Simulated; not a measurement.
# Offsets and T(E) for GaN/AlN, part 4 of 5

Is the second crystal in GaN/AlN a barrier for electrons, for holes, or both? The lead is GaN wurtzite(0001) and the layer set into it AlN wurtzite(0001), on a common net of side 3.22 Å (+0.0 % and +2.9 % against typed lattice constants near PBE's). Layer spacings come from each crystal relaxed along the normal on that net, and the joins take bond lengths estimated from both crystals. The first steps treat the bulk crystals alone. PBEsol has lattice constants of its own, so the true strain differs.

PBEsol DFT, plane waves, PAW files (the session's first sound run).

So far. Step 5 (Band edges, strain 0.0288, crystal AlN wurtzite(0001)): The searched edges give 3.41 eV, as on the mesh. Step 9 (Band offsets): The valence offset is -0.58 eV. The program warns that the averaged potential varies by up to 0.79 eV inside a window, over its limit of 0.03 eV, so these middles are not quite bulk-like. The climbs have opposite signs, a built-in field, so the offset depends on where the windows lie.

**11. Relaxing the interfaces**

This step: PBEsol DFT, plane waves, PAW files.

The stack is relaxed at a fixed cell, since the spacings at the joins were only estimated. The total length stays as laid. The atoms in the middle of the lead are held.

File input.yaml:

```yaml
crystal:
  lattice:
    - [3.22, 0.0, 0.0]
    - [-1.61, 2.7886018002, 0.0]
    - [0.0, 0.0, 35.2254909741]
  atoms:
    - { symbol: "N", position: [0.3333333333, 0.6666666667, 0.0] }
    - { symbol: Ga, position: [0.6666666667, 0.3333333333, 0.0176367013] }
    - { symbol: "N", position: [0.6666666667, 0.3333333333, 0.0731816611] }
    - { symbol: Ga, position: [0.3333333333, 0.6666666667, 0.0908183624] }
    - { symbol: "N", position: [0.3333333333, 0.6666666667, 0.1463633221] }
    - { symbol: Ga, position: [0.6666666667, 0.3333333333, 0.1640000235] }
    - { symbol: "N", position: [0.6666666667, 0.3333333333, 0.2195449832] }
    - { symbol: Ga, position: [0.3333333333, 0.6666666667, 0.2371816845] }
    - { symbol: "N", position: [0.3333333333, 0.6666666667, 0.2927266443] }
    - { symbol: Ga, position: [0.6666666667, 0.3333333333, 0.3103633456] }
    - { symbol: "N", position: [0.6666666667, 0.3333333333, 0.3659083053] }
    - { symbol: Ga, position: [0.3333333333, 0.6666666667, 0.3835450067] }
    - { symbol: "N", position: [0.3333333333, 0.6666666667, 0.4390899664] }
    - { symbol: Ga, position: [0.6666666667, 0.3333333333, 0.4567266677] }
    - { symbol: "N", position: [0.6666666667, 0.3333333333, 0.5122716275] }
    - { symbol: Ga, position: [0.3333333333, 0.6666666667, 0.5299083288] }
    - { symbol: "N", position: [0.3333333333, 0.6666666667, 0.5849656194] }
    - { symbol: Al, position: [0.6666666667, 0.3333333333, 0.5997710018] }
    - { symbol: "N", position: [0.6666666667, 0.3333333333, 0.654056738] }
    - { symbol: Al, position: [0.3333333333, 0.6666666667, 0.6688621204] }
    - { symbol: "N", position: [0.3333333333, 0.6666666667, 0.7231478565] }
    - { symbol: Al, position: [0.6666666667, 0.3333333333, 0.737953239] }
    - { symbol: "N", position: [0.6666666667, 0.3333333333, 0.7922389751] }
    - { symbol: Al, position: [0.3333333333, 0.6666666667, 0.8070443576] }
    - { symbol: "N", position: [0.3333333333, 0.6666666667, 0.8613300937] }
    - { symbol: Al, position: [0.6666666667, 0.3333333333, 0.8761354762] }
    - { symbol: "N", position: [0.6666666667, 0.3333333333, 0.9304212123] }
    - { symbol: Al, position: [0.3333333333, 0.6666666667, 0.9452265947] }
kpoints:
  mp_grid: { grid: [12, 12, 1] }
scf:
  occupations: { method: fixed }
  max_iter: 120
hamiltonian:
  xc: pbesol
output:
  eigenvalues: false
  forces: true
relax:
  f_tol: 0.03
  max_steps: 40
  constraints: [{ sites: [4, 5, 6, 7, 8, 9, 10, 11] }]
```

Run with:

```sh
$ dft run input.yaml --threads 8 --pin off --max-ram 16384MiB --backend cpu --events-out ev --progress --plain --runs-dir out
```

Numbers of over 12 decimals in the logs are rounded to 6 here.

Output:

```text
settings of this run that can trade accuracy for cost: output.eigenvalues: false. Do not mix this run's numbers with those of runs without the same settings; the input reference describes each key
[...]
Crystal: 28 atoms, lattice volume = 316.300 Å³
Basis set: ecut = 420 eV, 6297 PW (Γ), exchange–correlation on 48×48×480 points (8 copies of the dense FFT grid, shifted against one another)
Bands: 124, of which v1, the nominal top of the filled ones, is band 96 counted from 1 (95 counted from 0)
Symmetry: 6 space group operations
[...]
k-points: 19 of 144 (time reversal used)
[...]
SCF iter   1: F=—  HF=-38418.124428 eV  |F-HF|=—  |Δ(HF+E_count)|=         —  Δρ=1.16e-2  dr2=5.27e-1  ethr=1.77e-3  ⟨swp⟩=4.9  Hψ=7661  notcnv=0  defer=483
[...]
SCF iter   6: F=-38417.979908 eV  HF=-38417.979907 eV  |F-HF|=1.34e-6  |Δ(HF+E_count)|=   3.78e-5  Δρ=3.74e-5  dr2=3.15e-6  ethr=1.17e-8  ⟨swp⟩=4.0  Hψ=7812  notcnv=0
SCF 1 converged in 6 iterations: F = -38417.979908 eV  dr2 = 3.15e-6
[...]
relax step   1: F+E_penalty+E_count = -38417.97990814 eV  Δ(F+E_penalty+E_count) = +0.000e0 eV  max|allowed force component| = 5.892e-1 eV/Å  Δτ_max = 0.0000 Å  (6 SCF iters, dr2 threshold 2.25e-5 eV, accepted)
[...]
SCF iter   5: F=-38418.014874 eV  HF=-38418.014883 eV  |F-HF|=9.44e-6  |Δ(HF+E_count)|=   1.35e-5  Δρ=4.99e-5  dr2=6.37e-6  ethr=1.13e-8  ⟨swp⟩=4.1  Hψ=7729  notcnv=0
SCF 2 converged in 5 iterations: F = -38418.014874 eV  dr2 = 6.37e-6
relax step   2: F+E_penalty+E_count = -38418.01487393 eV  Δ(F+E_penalty+E_count) = -3.497e-2 eV  max|allowed force component| = 2.707e-1 eV/Å  Δτ_max = 0.0396 Å  (5 SCF iters, dr2 threshold 2.17e-5 eV, accepted)
SCF iter   1: F=—  HF=-38418.024484 eV  |F-HF|=—  |Δ(HF+E_count)|=         —  Δρ=1.26e-3  dr2=6.86e-3  ethr=3.05e-5  ⟨swp⟩=3.4  Hψ=4580  notcnv=0  defer=418
[...]
SCF iter   5: F=-38418.022783 eV  HF=-38418.022786 eV  |F-HF|=2.10e-6  |Δ(HF+E_count)|=   4.03e-6  Δρ=2.67e-5  dr2=2.15e-6  ethr=2.39e-9  ⟨swp⟩=4.1  Hψ=7700  notcnv=0
SCF 3 converged in 5 iterations: F = -38418.022783 eV  dr2 = 2.15e-6
relax step   3: F+E_penalty+E_count = -38418.02278348 eV  Δ(F+E_penalty+E_count) = -7.910e-3 eV  max|allowed force component| = 3.848e-2 eV/Å  Δτ_max = 0.0200 Å  (5 SCF iters, dr2 threshold 4.58e-6 eV, accepted)
SCF iter   1: F=—  HF=-38418.023217 eV  |F-HF|=—  |Δ(HF+E_count)|=         —  Δρ=3.56e-4  dr2=2.01e-4  ethr=1.62e-6  ⟨swp⟩=2.8  Hψ=4504  notcnv=0  defer=417
[...]
SCF iter   6: F=-38418.022921 eV  HF=-38418.022921 eV  |F-HF|=4.73e-10  |Δ(HF+E_count)|=   4.08e-8  Δρ=1.49e-6  dr2=7.35e-9  ethr=5.21e-11  ⟨swp⟩=4.0  Hψ=7685  notcnv=0
SCF 4 converged in 6 iterations: F = -38418.022921 eV  dr2 = 7.35e-9
relax step   4: F+E_penalty+E_count = -38418.02292114 eV  Δ(F+E_penalty+E_count) = -1.377e-4 eV  max|allowed force component| = 1.484e-2 eV/Å  Δτ_max = 0.0037 Å  (6 SCF iters, accepted)
SCF converged after 6 iterations
Free energy (F): -38418.022921 eV
[...]
Internal energy: -38418.022921 eV  (E = F + TS)
E sigma→0 (E₀):  -38418.022921 eV
Fermi energy:    8.741614 eV
[...]
--- Forces (eV/Å), atoms counted from 1 ---
  atom   1  N      0.00000000    -0.00000000     0.01484254
  atom   2  Ga    -0.00000000     0.00000000    -0.00931147
  atom   3  N      0.00000000     0.00000000     0.00654312
  atom   4  Ga     0.00000000    -0.00000000    -0.00725426
  atom   5  N      0.00000000    -0.00000000     0.19751797
  atom   6  Ga     0.00000000     0.00000000    -0.21643334
  atom   7  N      0.00000000     0.00000000     0.21933579
  atom   8  Ga    -0.00000000    -0.00000000    -0.21950839
  atom   9  N      0.00000000    -0.00000000     0.21951976
  atom  10  Ga     0.00000000     0.00000000    -0.22067043
  atom  11  N      0.00000000     0.00000000     0.21690169
  atom  12  Ga     0.00000000    -0.00000000    -0.19989951
  atom  13  N      0.00000000    -0.00000000     0.01378277
  atom  14  Ga     0.00000000     0.00000000    -0.00818094
  atom  15  N      0.00000000     0.00000000     0.00377669
  atom  16  Ga     0.00000000    -0.00000000    -0.00366500
  atom  17  N      0.00000000    -0.00000000    -0.01333631
  atom  18  Al    -0.00000000     0.00000000     0.00734250
  atom  19  N     -0.00000000    -0.00000000    -0.00352890
  atom  20  Al     0.00000000    -0.00000000     0.00119825
  atom  21  N      0.00000000     0.00000000    -0.00322620
  atom  22  Al     0.00000000     0.00000000     0.00282361
  atom  23  N     -0.00000000    -0.00000000    -0.00339435
  atom  24  Al     0.00000000    -0.00000000     0.00294836
  atom  25  N      0.00000000     0.00000000    -0.00158334
  atom  26  Al    -0.00000000     0.00000000     0.00264133
  atom  27  N     -0.00000000     0.00000000     0.00040923
  atom  28  Al     0.00000000    -0.00000000     0.00053023
  max |Σ_I F_I| component: 1.21e-4 eV/Å
--- Relaxed structure (4 steps of the walk, 4 accepted, 0 SCFs on fresh bases) ---
  F+E_penalty+E_count = -38418.02292114 eV   max|allowed force component| = 1.484e-2 eV/Å
  atoms:
    - { symbol: N, position: [0.333333, 0.666667, 0.000470121] }
    - { symbol: Ga, position: [0.666667, 0.333333, 0.017935] }
    - { symbol: N, position: [0.666667, 0.333333, 0.073585] }
    - { symbol: Ga, position: [0.333333, 0.666667, 0.090750] }
    - { symbol: N, position: [0.333333, 0.666667, 0.146363] }
    - { symbol: Ga, position: [0.666667, 0.333333, 0.164000] }
    - { symbol: N, position: [0.666667, 0.333333, 0.219545] }
    - { symbol: Ga, position: [0.333333, 0.666667, 0.237182] }
    - { symbol: N, position: [0.333333, 0.666667, 0.292727] }
    - { symbol: Ga, position: [0.666667, 0.333333, 0.310363] }
    - { symbol: N, position: [0.666667, 0.333333, 0.365908] }
    - { symbol: Ga, position: [0.333333, 0.666667, 0.383545] }
    - { symbol: N, position: [0.333333, 0.666667, 0.439187] }
    - { symbol: Ga, position: [0.666667, 0.333333, 0.456359] }
    - { symbol: N, position: [0.666667, 0.333333, 0.512038] }
    - { symbol: Ga, position: [0.333333, 0.666667, 0.529302] }
    - { symbol: N, position: [0.333333, 0.666667, 0.585047] }
    - { symbol: Al, position: [0.666667, 0.333333, 0.600318] }
    - { symbol: N, position: [0.666667, 0.333333, 0.654102] }
    - { symbol: Al, position: [0.333333, 0.666667, 0.669624] }
    - { symbol: N, position: [0.333333, 0.666667, 0.723360] }
    - { symbol: Al, position: [0.666667, 0.333333, 0.738865] }
    - { symbol: N, position: [0.666667, 0.333333, 0.792600] }
    - { symbol: Al, position: [0.333333, 0.666667, 0.808107] }
    - { symbol: N, position: [0.333333, 0.666667, 0.861840] }
    - { symbol: Al, position: [0.666667, 0.333333, 0.877353] }
    - { symbol: N, position: [0.666667, 0.333333, 0.931090] }
    - { symbol: Al, position: [0.333333, 0.666667, 0.946579] }
[...]
```

Elapsed: 39 s, on 8 threads of Intel Xeon at 2.70GHz, shared host; peak memory 1.8 GiB; 4.6 min of CPU time.

Relaxation path:

```
step  energy less that of the first step (eV)  largest force component (eV/Å)
   1                                   0.0000                          0.5892
   2                                  -0.0350                          0.2707
   3                                  -0.0429                          0.0385
   4                                  -0.0430                          0.0148
```

The run keeps the 6 symmetry operations that it works with, so distortions that break them were not tested.

The atoms that moved most (Å):

```
atom     dx     dy      dz  length
Al28  0.000  0.000   0.048   0.048
Al26  0.000  0.000   0.043   0.043
Al24  0.000  0.000   0.037   0.037
Al22  0.000  0.000   0.032   0.032
Al20  0.000  0.000   0.027   0.027
 N27  0.000  0.000   0.024   0.024
Ga16  0.000  0.000  -0.021   0.021
Al18  0.000  0.000   0.019   0.019
```

The relaxed structure:

```cif
data_structure
_symmetry_space_group_name_H-M 'P 1'
_symmetry_Int_Tables_number 1
_cell_length_a 3.2200
_cell_length_b 3.2200
_cell_length_c 35.2255
_cell_angle_alpha 90.000
_cell_angle_beta 90.000
_cell_angle_gamma 120.000
_cell_volume 316.30
loop_
_atom_site_label
_atom_site_type_symbol
_atom_site_fract_x
_atom_site_fract_y
_atom_site_fract_z
_atom_site_occupancy
N1 N 0.33333 0.66667 0.00047 1
Ga2 Ga 0.66667 0.33333 0.01793 1
N3 N 0.66667 0.33333 0.07358 1
Ga4 Ga 0.33333 0.66667 0.09075 1
N5 N 0.33333 0.66667 0.14636 1
Ga6 Ga 0.66667 0.33333 0.16400 1
N7 N 0.66667 0.33333 0.21954 1
Ga8 Ga 0.33333 0.66667 0.23718 1
N9 N 0.33333 0.66667 0.29273 1
Ga10 Ga 0.66667 0.33333 0.31036 1
N11 N 0.66667 0.33333 0.36591 1
Ga12 Ga 0.33333 0.66667 0.38355 1
N13 N 0.33333 0.66667 0.43919 1
Ga14 Ga 0.66667 0.33333 0.45636 1
N15 N 0.66667 0.33333 0.51204 1
Ga16 Ga 0.33333 0.66667 0.52930 1
N17 N 0.33333 0.66667 0.58505 1
Al18 Al 0.66667 0.33333 0.60032 1
N19 N 0.66667 0.33333 0.65410 1
Al20 Al 0.33333 0.66667 0.66962 1
N21 N 0.33333 0.66667 0.72336 1
Al22 Al 0.66667 0.33333 0.73887 1
N23 N 0.66667 0.33333 0.79260 1
Al24 Al 0.33333 0.66667 0.80811 1
N25 N 0.33333 0.66667 0.86184 1
Al26 Al 0.66667 0.33333 0.87735 1
N27 N 0.66667 0.33333 0.93109 1
Al28 Al 0.33333 0.66667 0.94658 1
```

This step gave:

```
free energy  : -38418.0229 eV
Fermi energy : 8.742 eV
```

The largest force component on a free atom ends at 0.015 eV/Å.

**12. T(E) with relaxed joins**

This step: PBEsol DFT, plane waves, PAW files; ballistic transmission by layer matching, the first crystal as both leads.

T(E) again on the relaxed positions.

File input.yaml:

```yaml
crystal:
  lattice:
    - [3.22, 0.0, 0.0]
    - [-1.61, 2.7886018002, 0.0]
    - [0.0, 0.0, 35.2254909741]
  atoms:
    - { symbol: "N", position: [0.3333333333, 0.6666666667, 0.0004701208] }
    - { symbol: Ga, position: [0.6666666667, 0.3333333333, 0.0179345899] }
    - { symbol: "N", position: [0.6666666667, 0.3333333333, 0.0735846252] }
    - { symbol: Ga, position: [0.3333333333, 0.6666666667, 0.0907500987] }
    - { symbol: "N", position: [0.3333333333, 0.6666666667, 0.1463633221] }
    - { symbol: Ga, position: [0.6666666667, 0.3333333333, 0.1640000235] }
    - { symbol: "N", position: [0.6666666667, 0.3333333333, 0.2195449832] }
    - { symbol: Ga, position: [0.3333333333, 0.6666666667, 0.2371816845] }
    - { symbol: "N", position: [0.3333333333, 0.6666666667, 0.2927266443] }
    - { symbol: Ga, position: [0.6666666667, 0.3333333333, 0.3103633456] }
    - { symbol: "N", position: [0.6666666667, 0.3333333333, 0.3659083053] }
    - { symbol: Ga, position: [0.3333333333, 0.6666666667, 0.3835450067] }
    - { symbol: "N", position: [0.3333333333, 0.6666666667, 0.4391866247] }
    - { symbol: Ga, position: [0.6666666667, 0.3333333333, 0.4563586344] }
    - { symbol: "N", position: [0.6666666667, 0.3333333333, 0.5120383245] }
    - { symbol: Ga, position: [0.3333333333, 0.6666666667, 0.5293015352] }
    - { symbol: "N", position: [0.3333333333, 0.6666666667, 0.5850468751] }
    - { symbol: Al, position: [0.6666666667, 0.3333333333, 0.6003184508] }
    - { symbol: "N", position: [0.6666666667, 0.3333333333, 0.6541020828] }
    - { symbol: Al, position: [0.3333333333, 0.6666666667, 0.6696239816] }
    - { symbol: "N", position: [0.3333333333, 0.6666666667, 0.7233599869] }
    - { symbol: Al, position: [0.6666666667, 0.3333333333, 0.7388654569] }
    - { symbol: "N", position: [0.6666666667, 0.3333333333, 0.7926002917] }
    - { symbol: Al, position: [0.3333333333, 0.6666666667, 0.8081072966] }
    - { symbol: "N", position: [0.3333333333, 0.6666666667, 0.8618398412] }
    - { symbol: Al, position: [0.6666666667, 0.3333333333, 0.8773526585] }
    - { symbol: "N", position: [0.6666666667, 0.3333333333, 0.931090081] }
    - { symbol: Al, position: [0.3333333333, 0.6666666667, 0.9465790714] }
kpoints:
  mp_grid: { grid: [12, 12, 1] }
scf:
  occupations: { method: fixed }
  max_iter: 120
hamiltonian:
  xc: pbesol
output:
  eigenvalues: true
  transmission:
    leads: [[6, 10]]
    kpoints: [[0.0, 0.0]]
    e_range: [-1.5, 3.8]
    de: 0.07
  write_potential: true
  write_density: true
  volumetric_format: npy
checkpoint:
  write: relaxed.run
  compress: false
  write_wavefunctions: false
```

Output:

```text
[...]
Crystal: 28 atoms, lattice volume = 316.300 Å³
Basis set: ecut = 420 eV, 6297 PW (Γ)
Bands: 124, of which v1, the nominal top of the filled ones, is band 96 counted from 1 (95 counted from 0)
Symmetry: 6 space group operations
[...]
k-points: 19 of 144 (time reversal used)
[...]
SCF iter   1: F=—  HF=-38418.152875 eV  |F-HF|=—  |Δ(HF+E_count)|=         —  Δρ=1.16e-2  dr2=4.56e-1  ethr=1.77e-3  ⟨swp⟩=4.7  Hψ=7746  notcnv=0  defer=480
[...]
SCF iter   8: F=-38418.022985 eV  HF=-38418.022984 eV  |F-HF|=7.87e-9  |Δ(HF+E_count)|=   1.16e-9  Δρ=2.93e-6  dr2=2.68e-8  ethr=5.21e-11  ⟨swp⟩=13.3  Hψ=12354  notcnv=0
SCF 1 converged in 8 iterations: F = -38418.022985 eV  dr2 = 2.68e-8
[...]
transmission: 7 of 46 steps passed
transmission: 23 of 46 steps passed
transmission: 39 of 46 steps passed
transmission: 46 of 46 steps passed
SCF converged after 8 iterations
Free energy (F): -38418.022985 eV
[...]
Internal energy: -38418.022985 eV  (E = F + TS)
E sigma→0 (E₀):  -38418.022985 eV
Fermi energy:    8.741690 eV
[...]
--- Band table (eV; the first three rows and the last of 19) ---
  k-point 0: bands = [... 92 lower, 8.4560, 8.5200, 8.7417, 8.7417, 10.3148, 11.0344, 11.4974, 11.9427, ... 24 higher]
  k-point 1: bands = [... 92 lower, 8.3741, 8.4264, 8.5566, 8.6725, 10.7934, 11.4284, 11.8735, 12.3254, ... 24 higher]
  k-point 2: bands = [... 92 lower, 8.1318, 8.1576, 8.4026, 8.4790, 11.6175, 12.1385, 12.5500, 12.9224, ... 24 higher]
  k-point 18: bands = [... 92 lower, 7.0184, 7.0499, 7.4666, 7.5181, 13.0942, 13.5638, 13.7964, 14.3302, ... 24 higher]
--- Transmission ---
  basis      : 85 plane waves across, 46 finite elements along
  points     : 1, as listed
[...]
channels       : 0.000000e0 a spin
[...]
slowest decay  : 0.1269 /Å at (0.0000, 0.0000)
  junction   : crystal 0 to crystal 0, 9.02 to 39.09 Å
    transmission   : 0.000000e0 a spin
[...]
```

Wall time 19 s (8 threads); peak memory 1.9 GiB.

The run converged, but its result is set aside: the leads' potential steps by 413 meV from one period to the next, far too much for a lead.

**13. Band offsets on the relaxed joins**

This step: Band offsets by the line-up of averaged potentials, PBEsol DFT, plane waves, PAW files.

The spacings at the joins set the interface dipole, so the alignment is repeated on the relaxed stack.

File align.yaml:

```yaml
offset:
  left: { bulk: { run: GaN.run }, window: [5.58, 12.448], period: 5.1557 }
  right: { bulk: { run: AlN.run }, window: [24.262, 29.135], period: 4.8675 }
  interface: { run: relaxed.run, axis: 3 }
```

Run with:

```sh
$ dft align-bands align.yaml -- --threads 8 --pin off
```

Output:

```text
valence offset -0.367 eV, conduction offset +1.291 eV (right less left)
[...]
line-up +0.1212 eV
[...]
```

Run time: 0.46 s. Hardware: 8 threads.

Numbers from this step:

- valence-band offset: -0.3673 eV
- conduction-band offset: 1.291 eV
- line-up of the mean potentials: 0.1212 eV
- climb of the potential across the left window: -0.5294 eV
- climb of the potential across the right window: 0.4271 eV

The valence offset is -0.37 eV. The program warns that the averaged potential varies by up to 0.53 eV inside a window, over its limit of 0.03 eV, so these middles are not quite bulk-like. The climbs have opposite signs, a built-in field, so the offset depends on where the windows lie. By hand: the valence edge lies +4.226 eV from the mean potential in the first crystal and +3.738 eV in the second, and the means differ by +0.121 eV across the join, so the offset is (+3.738) − (+4.226) + (+0.121) = -0.367 eV.

(Continued in part 5 of 5.)

[Logs are printed without paths, hosts, clocks, repeated set-up lines and the standing remarks that a program may print on its own settings, such as how far it seeks lower states.]

[Hosts, paths, dates, database ids (printed as entryN), source tags and the programs' standing remarks are cut or masked in the printed files.]
